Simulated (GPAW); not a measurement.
# Settings that the conductance of disilanedithiol between two Au chains needs, part 2 of 4

Aim: the cheapest settings that leave the conductance of disilanedithiol between two Au chains unchanged.

GPAW 26.7.0; GPAW LCAO, PAW setups; Landauer transmission from Green's functions with principal layers (ASE), zero bias.

So far, transmission at the Fermi level (one spin): step 2 (the reference run) 0.291; step 3 (grid spacing 0.3 Å) 0.291; step 4 (grid spacing 0.26 Å) 0.290; step 5 (grid spacing 0.22 Å) 0.290. Also open channels of the lead at the Fermi level (one spin): 1 in steps 2, 3, 4 and 5.

## Step 6: Grid spacing: h = 0.16

The input, run.py:

```python
import json
import numpy as np
from ase import Atoms
from ase.transport.calculators import TransportCalculator
from gpaw import GPAW, FermiDirac
from gpaw.lcao.tools import get_lcao_hamiltonian
from scipy.linalg import eigh

# The junction with lead layers at both ends, along the third cell vector
device = Atoms(
    ['Au', 'Au', 'Au', 'Au', 'Au', 'S', 'H', 'Si', 'H', 'H', 'Si', 'H', 'S', 'Au', 'Au', 'Au', 'Au', 'Au'],
    positions=[
        [6.22500, 5.32159, 1.30000],
        [6.22500, 5.32159, 3.90000],
        [6.22500, 5.32159, 6.50000],
        [6.22500, 5.32159, 9.10000],
        [6.22500, 5.32159, 11.70000],
        [7.44306, 5.47448, 13.70386],
        [5.94800, 7.39318, 15.38132],
        [6.58243, 6.06345, 15.58220],
        [5.50429, 5.08760, 15.89606],
        [9.20001, 7.13450, 17.00112],
        [8.14996, 6.11723, 17.27384],
        [8.80097, 4.78962, 17.43468],
        [7.24373, 6.59847, 19.16538],
        [6.22500, 5.32159, 20.85484],
        [6.22500, 5.32159, 23.45484],
        [6.22500, 5.32159, 26.05484],
        [6.22500, 5.32159, 28.65484],
        [6.22500, 5.32159, 31.25484]],
    cell=[[12.45001, 0.0, 0.0], [0.0, 10.64318, 0.0], [0.0, 0.0, 32.55484]],
    pbc=True)

# One principal layer of the lead: the first 3 atoms of the device
lead = Atoms(
    ['Au', 'Au', 'Au'],
    positions=[
        [6.22500, 5.32159, 1.30000],
        [6.22500, 5.32159, 3.90000],
        [6.22500, 5.32159, 6.50000]],
    cell=[[12.45001, 0.0, 0.0], [0.0, 10.64318, 0.0], [0.0, 0.0, 7.8]],
    pbc=True)

settings = dict(mode='lcao', basis='dzp', xc='LDA', h=0.16,
                occupations=FermiDirac(0.1), maxiter=250,
                mixer=dict(beta=0.1, nmaxold=8, weight=100.0),
                convergence=dict(density=0.0001))
energies = np.arange(-2, 2 + 1e-9, 0.05)
eta = 0.0001
n1, n2 = 1, 1
# k and -k transmit alike, so half of the mesh across the current serves
mesh = [(i, j) for i in range(n1) for j in range(n2) if (i, j) <= (-i % n1, -j % n2)]
weights = np.array([1 if (i, j) == (-i % n1, -j % n2) else 2 for i, j in mesh]) / (n1 * n2)

# [... helper functions left out ...]
fermi_lead = ground_state(lead, (1, 1, 15), 'lead.txt')
fermi_device = ground_state(device, (1, 1, 3), 'device.txt')
# [... loop over the mesh left out, but for ...]
        # Shift the lead onto the potential of the device's first layer
        shift = ((H[:, 0, 0] - H0[:, 0, 0]) / S0[0, 0]).real.mean()
# [...]
kT = 8.617333e-5 * 200
bias = [0.1, 0.2, 0.5, 1.0, 1.5, 2.0]
# [... integrals and printing left out ...]
```

On the command line:

```bash
OMP_NUM_THREADS=1 OPENBLAS_NUM_THREADS=2 python run.py
```

Log:

```text
basis functions: device 222, principal layer 45
Fermi level: lead -5.4497 eV, device -5.2374 eV; lead shifted by -0.0173 eV
largest coupling past the next layer 2.28e-07 eV, largest misfit of the first layer 0.067 eV
  E-E_F (eV)   T (one spin)  channels
    -2.000    2.0103e-01    3.0000
    -1.950    1.2792e-01    3.0000
    -1.900    7.5844e-02    3.0000
[...]
1.950    2.3297e-02    1.0000
     2.000    2.3579e-02    1.0000
conductance at 200 K: 0.29365 G0 a cell; thermopower 27.95 uV/K
current from the zero-bias T(E) at 0.1 V: 2.3697 uA
current from the zero-bias T(E) at 0.2 V: 5.5708 uA
current from the zero-bias T(E) at 0.5 V: 18.178 uA
current from the zero-bias T(E) at 1.0 V: 32.586 uA
current from the zero-bias T(E) at 1.5 V: 39.765 uA
current from the zero-bias T(E) at 2.0 V: 50.868 uA
```

Wall time 3.1 min (2 threads of Arm Neoverse N1, shared host); peak memory 2.8 GiB.

One spin. Transmission, zone mean against energy, zero at the Fermi level:

```
energy (eV)  transmission, zone mean
     -2.000                    0.201
     -1.800                   0.0180
     -1.700                    0.673
     -1.600                    0.396
     -1.400                   0.0552
     -1.200                   0.0248
     -1.000                    0.563
     -0.900                    0.630
     -0.800                    0.453
     -0.600                    0.293
     -0.400                    0.595
     -0.200                     1.00
      0.000                    0.290
      0.200                    0.127
      0.400                   0.0714
      0.600                   0.0480
      0.800                   0.0363
      1.000                   0.0297
      1.200                   0.0259
      1.400                   0.0238
      1.600                   0.0228
      1.800                   0.0228
      2.000                   0.0236
```

The conductance equals that of the base run to 0.2 %.

## Step 7: Varying the grid spacing

Edit run.py of step 6 so:

```diff
@@ -43,3 +43,3 @@
 
-settings = dict(mode='lcao', basis='dzp', xc='LDA', h=0.16,
+settings = dict(mode='lcao', basis='dzp', xc='LDA', h=0.14,
                 occupations=FermiDirac(0.1), maxiter=250,
```

Log:

```text
basis functions: device 222, principal layer 45
Fermi level: lead -5.4496 eV, device -5.2374 eV; lead shifted by -0.0174 eV
largest coupling past the next layer 2.28e-07 eV, largest misfit of the first layer 0.067 eV
  E-E_F (eV)   T (one spin)  channels
    -2.000    2.0113e-01    3.0000
    -1.950    1.2809e-01    3.0000
    -1.900    7.5974e-02    3.0000
[...]
1.950    2.3309e-02    1.0000
     2.000    2.3592e-02    1.0000
conductance at 200 K: 0.29387 G0 a cell; thermopower 27.97 uV/K
current from the zero-bias T(E) at 0.1 V: 2.3715 uA
current from the zero-bias T(E) at 0.2 V: 5.5742 uA
current from the zero-bias T(E) at 0.5 V: 18.182 uA
current from the zero-bias T(E) at 1.0 V: 32.629 uA
current from the zero-bias T(E) at 1.5 V: 39.807 uA
current from the zero-bias T(E) at 2.0 V: 50.945 uA
```

Run time: 4.3 min. Hardware: 2 threads; peak memory 4.1 GiB.

The conductance equals that of the base run to 0.2 %.

## Step 8: Convergence in the grid spacing

The runs and the base run on one axis.

This step: convergence of the conductance (GPAW 26.7.0).

The conductance by grid spacing:

```
grid spacing (Å)  conductance (G₀)
          0.1400             0.294
          0.1600             0.294
          0.2000             0.294
          0.2200             0.293
          0.2600             0.294
          0.3000             0.294
```

## Step 9: Varying the smearing: width = 0.01

Smearing helps the SCF of a metal converge, but it blurs occupations at band edges near the Fermi level.

This step: GPAW LCAO, PAW setups; Landauer transmission from Green's functions with principal layers (ASE), zero bias (GPAW 26.7.0).

Edit run.py of step 7 so:

```diff
@@ -43,4 +43,4 @@
 
-settings = dict(mode='lcao', basis='dzp', xc='LDA', h=0.14,
-                occupations=FermiDirac(0.1), maxiter=250,
+settings = dict(mode='lcao', basis='dzp', xc='LDA', h=0.2,
+                occupations=FermiDirac(0.01), maxiter=250,
                 mixer=dict(beta=0.1, nmaxold=8, weight=100.0),
```

Log:

```text
basis functions: device 222, principal layer 45
Fermi level: lead -5.4544 eV, device -5.3159 eV; lead shifted by 0.0495 eV
largest coupling past the next layer 2.29e-07 eV, largest misfit of the first layer 0.059 eV
  E-E_F (eV)   T (one spin)  [channel counts left out]
    -2.000    2.7010e-01
    -1.950    1.9203e-01
    -1.900    1.2262e-01
    -1.850    7.3797e-02
    -1.800    4.1867e-02
    -1.750    1.7528e-02
    -1.700    6.7792e-03
    -1.650    7.5441e-01
    -1.600    3.4745e-01
    -1.550    3.1334e-01
    -1.500    2.5159e-01
    -1.450    8.2273e-02
    -1.400    6.2959e-02
    -1.350    5.4058e-02
    -1.300    4.8087e-02
    -1.250    4.3215e-02
[...]
1.650    2.2487e-02
     1.700    2.2399e-02
     1.750    2.2363e-02
     1.800    2.2377e-02
     1.850    2.2442e-02
     1.900    2.2557e-02
     1.950    2.2723e-02
     2.000    2.2940e-02
conductance at 200 K: 0.46079 G0 a cell; thermopower 46.2 uV/K
current from the zero-bias T(E) at 0.1 V: 3.7254 uA
current from the zero-bias T(E) at 0.2 V: 7.9188 uA
current from the zero-bias T(E) at 0.5 V: 20.855 uA
current from the zero-bias T(E) at 1.0 V: 33.519 uA
current from the zero-bias T(E) at 1.5 V: 41.128 uA
current from the zero-bias T(E) at 2.0 V: 52.679 uA
```

The job ended after 2.2 min (2 threads; peak memory 1.5 GiB).

This step gave:

* conductance: 0.4608 G₀
* largest coupling past the next principal layer: 2.29e-7 eV
* largest misfit of the first principal layer: 0.05913 eV
* shift that aligns the lead: 0.04951 eV
* transmission at the Fermi level (one spin): 0.4182

One spin. Transmission, zone mean against energy, zero at the Fermi level:

energy (eV), transmission, zone mean and a bar:
```
   -2.000       0.27 ########
   -1.800       0.04 #
   -1.650       0.75 ######################
   -1.600       0.35 ##########
   -1.400       0.06 #
   -1.200       0.04 
   -1.000       0.44 #############
   -0.900       0.63 ###################
   -0.800       0.57 #################
   -0.600       0.29 ########
   -0.400       0.47 ##############
   -0.200       0.98 #############################
   -0.150       1.00 ##############################
    0.000       0.42 ############
    0.200       0.14 ####
    0.400       0.08 ##
    0.600       0.05 #
    0.800       0.04 
    1.000       0.03 
    1.200       0.03 
    1.400       0.02 
    1.600       0.02 
    1.800       0.02 
    2.000       0.02
```

Not self-consistent under bias; the bias window is split evenly. Table of current through one cell, from the zero-bias transmission by bias:

```
bias (V)  current through one cell, from the zero-bias transmission (μA)
   0.100                                                            3.73
   0.200                                                            7.92
   0.500                                                            20.9
   1.000                                                            33.5
   1.500                                                            41.1
   2.000                                                            52.7
```

The conductance, 0.461 G₀, lies 57 % above that of the base run.

## Step 10: Varying the smearing: width = 0.03

Edit run.py of step 9 so:

```diff
@@ -44,3 +44,3 @@
 settings = dict(mode='lcao', basis='dzp', xc='LDA', h=0.2,
-                occupations=FermiDirac(0.01), maxiter=250,
+                occupations=FermiDirac(0.03), maxiter=250,
                 mixer=dict(beta=0.1, nmaxold=8, weight=100.0),
```

Log:

```text
basis functions: device 222, principal layer 45
Fermi level: lead -5.4812 eV, device -5.3078 eV; lead shifted by 0.0204 eV
largest coupling past the next layer 2.29e-07 eV, largest misfit of the first layer 0.051 eV
  E-E_F (eV)   T (one spin)  [channel counts left out]
    -2.000    2.7468e-01
    -1.950    1.9794e-01
    -1.900    1.2695e-01
    -1.850    7.5990e-02
    -1.800    4.3078e-02
    -1.750    1.8653e-02
    -1.700    5.2651e-03
    -1.650    6.0966e-01
    -1.600    3.7266e-01
    -1.550    3.5208e-01
    -1.500    2.1957e-01
    -1.450    8.2518e-02
    -1.400    6.3620e-02
    -1.350    5.4511e-02
    -1.300    4.8267e-02
    -1.250    4.3058e-02
[...]
1.650    2.2575e-02
     1.700    2.2486e-02
     1.750    2.2450e-02
     1.800    2.2466e-02
     1.850    2.2533e-02
     1.900    2.2651e-02
     1.950    2.2820e-02
     2.000    2.3040e-02
conductance at 200 K: 0.49407 G0 a cell; thermopower 45.78 uV/K
current from the zero-bias T(E) at 0.1 V: 3.9399 uA
current from the zero-bias T(E) at 0.2 V: 8.2439 uA
current from the zero-bias T(E) at 0.5 V: 21.239 uA
current from the zero-bias T(E) at 1.0 V: 33.636 uA
current from the zero-bias T(E) at 1.5 V: 41.219 uA
current from the zero-bias T(E) at 2.0 V: 52.936 uA
```

Wall time 1.9 min (2 threads); peak memory 1.5 GiB.

Numbers from this step:

```
conductance                                 : 0.4941 G₀
largest misfit of the first principal layer : 0.05064 eV
shift that aligns the lead                  : 0.02045 eV
transmission at the Fermi level (one spin)  : 0.4689
```

One spin. Transmission, zone mean against energy, zero at the Fermi level:

```
energy (eV)  transmission, zone mean
      -2.00                    0.275
      -1.85                   0.0760
      -1.70                  0.00527
      -1.65                    0.610
      -1.60                    0.373
      -1.45                   0.0825
      -1.30                   0.0483
      -1.15                   0.0334
      -1.05                    0.218
      -0.90                    0.631
      -0.85                    0.645
      -0.75                    0.484
      -0.60                    0.291
      -0.50                    0.313
      -0.35                    0.589
      -0.20                    0.973
      -0.15                     1.00
      -0.05                    0.810
       0.00                    0.469
       0.05                    0.284
       0.20                    0.148
       0.35                   0.0898
       0.50                   0.0621
       0.60                   0.0511
       0.75                   0.0403
       0.90                   0.0337
       1.05                   0.0292
       1.15                   0.0271
       1.30                   0.0249
       1.45                   0.0235
       1.60                   0.0227
       1.70                   0.0225
       1.85                   0.0225
       2.00                   0.0230
```

Not self-consistent under bias; the bias window is split evenly. The current through one cell, from the zero-bias transmission by bias:

```
bias (V)  current through one cell, from the zero-bias transmission (μA)
   0.100                                                            3.94
   0.200                                                            8.24
   0.500                                                            21.2
   1.000                                                            33.6
   1.500                                                            41.2
   2.000                                                            52.9
```

The conductance, 0.494 G₀, lies 68 % above that of the base run.

## Step 11: Smearing: width = 0.2

Edit run.py of step 10 so:

```diff
@@ -44,3 +44,3 @@
 settings = dict(mode='lcao', basis='dzp', xc='LDA', h=0.2,
-                occupations=FermiDirac(0.03), maxiter=250,
+                occupations=FermiDirac(0.2), maxiter=250,
                 mixer=dict(beta=0.1, nmaxold=8, weight=100.0),
```

Log:

```text
basis functions: device 222, principal layer 45
Fermi level: lead -5.3304 eV, device -5.1258 eV; lead shifted by -0.0106 eV
largest coupling past the next layer 2.27e-07 eV, largest misfit of the first layer 0.033 eV
  E-E_F (eV)   T (one spin)  channels
    -2.000    8.2025e-02    3.0000
    -1.950    4.6576e-02    3.0000
    -1.900    1.9983e-02    3.0000
[...]
1.950    2.4386e-02    1.0000
     2.000    2.4729e-02    1.0000
conductance at 200 K: 0.18022 G0 a cell; thermopower 19.15 uV/K
current from the zero-bias T(E) at 0.1 V: 1.4091 uA
current from the zero-bias T(E) at 0.2 V: 2.8909 uA
current from the zero-bias T(E) at 0.5 V: 8.7965 uA
current from the zero-bias T(E) at 1.0 V: 26.026 uA
current from the zero-bias T(E) at 1.5 V: 34.905 uA
current from the zero-bias T(E) at 2.0 V: 43.996 uA
```

Run time: 1.7 min. Hardware: 2 threads; peak memory 1.5 GiB.

One spin. The transmission, zone mean by energy, zero at the Fermi level:

```
energy (eV)  transmission, zone mean
     -2.000                   0.0820
     -1.800                    0.526
     -1.700                    0.617
     -1.600                   0.0938
     -1.400                   0.0466
     -1.200                    0.323
     -1.000                    0.578
     -0.800                    0.354
     -0.600                    0.413
     -0.400                    0.834
     -0.300                    0.998
     -0.200                    0.270
      0.000                    0.178
      0.200                   0.0938
      0.400                   0.0604
      0.600                   0.0441
      0.800                   0.0349
      1.000                   0.0295
      1.200                   0.0262
      1.400                   0.0244
      1.600                   0.0236
      1.800                   0.0237
      2.000                   0.0247
```

The conductance, 0.180 G₀, lies 39 % below that of the base run.

## Step 12: Varying the smearing: width = 0.4

Edit run.py of step 11 so:

```diff
@@ -44,3 +44,3 @@
 settings = dict(mode='lcao', basis='dzp', xc='LDA', h=0.2,
-                occupations=FermiDirac(0.2), maxiter=250,
+                occupations=FermiDirac(0.4), maxiter=250,
                 mixer=dict(beta=0.1, nmaxold=8, weight=100.0),
```

Log:

```text
basis functions: device 222, principal layer 45
Fermi level: lead -5.0040 eV, device -4.8193 eV; lead shifted by -0.0047 eV
largest coupling past the next layer 2.25e-07 eV, largest misfit of the first layer 0.032 eV
  E-E_F (eV)   T (one spin)  channels
    -2.000    2.9942e-01    3.0000
    -1.950    1.4147e-01    3.0000
    -1.900    1.2688e-01    5.0000
[...]
1.950    2.7785e-02    1.0000
     2.000    2.8489e-02    1.0000
conductance at 200 K: 0.080441 G0 a cell; thermopower 10.72 uV/K
current from the zero-bias T(E) at 0.1 V: 0.62559 uA
current from the zero-bias T(E) at 0.2 V: 1.2655 uA
current from the zero-bias T(E) at 0.5 V: 3.4469 uA
current from the zero-bias T(E) at 1.0 V: 9.6749 uA
current from the zero-bias T(E) at 1.5 V: 22.011 uA
current from the zero-bias T(E) at 2.0 V: 30.038 uA
```

Wall time 1.7 min (2 threads); peak memory 1.5 GiB.

One spin. Transmission, zone mean against energy, zero at the Fermi level:

energy (eV), transmission, zone mean and a bar:
```
    -2.00      0.299 #########
    -1.90      0.127 ###
    -1.80      0.071 #
    -1.70      0.115 ###
    -1.55      0.237 #######
    -1.45      0.330 ##########
    -1.35      0.453 ##############
    -1.25      0.511 ################
    -1.15      0.452 ##############
    -1.05      0.380 ############
    -0.90      0.358 ###########
    -0.80      0.429 #############
    -0.70      0.393 ############
    -0.60      0.827 ##########################
    -0.55      0.948 ##############################
    -0.50      0.267 ########
    -0.45      0.388 ############
    -0.40      0.314 #########
    -0.25      0.163 ####
    -0.15      0.117 ###
    -0.05      0.090 ##
     0.00      0.080 ##
     0.05      0.072 ##
     0.15      0.060 #
     0.25      0.051 #
     0.40      0.043 #
     0.50      0.038 
     0.60      0.035 
     0.70      0.032 
     0.80      0.030 
     0.90      0.029 
     1.05      0.027 
     1.15      0.026 
     1.25      0.025 
     1.35      0.025 
     1.45      0.025 
     1.55      0.025 
     1.70      0.025 
     1.80      0.026 
     1.90      0.027 
     2.00      0.028
```

The conductance, 0.0804 G₀, lies 73 % below that of the base run.

## Step 13: Convergence in the smearing

The runs and the base run on one axis.

This step: convergence of the conductance (GPAW 26.7.0).

Conductance against smearing:

```
smearing (eV)  conductance (G₀)
        0.010             0.461
        0.030             0.494
        0.100             0.294
        0.200             0.180
        0.400            0.0804
```

(Part 2 of 4 ends here.)

[Logs are printed without paths, hosts, clocks, repeated set-up lines and the standing remarks that a program may print on its own settings, such as how far it seeks lower states.]

[Hosts, paths, dates, database ids (printed as entryN), source tags and the programs' standing remarks are cut or masked in the printed files.]
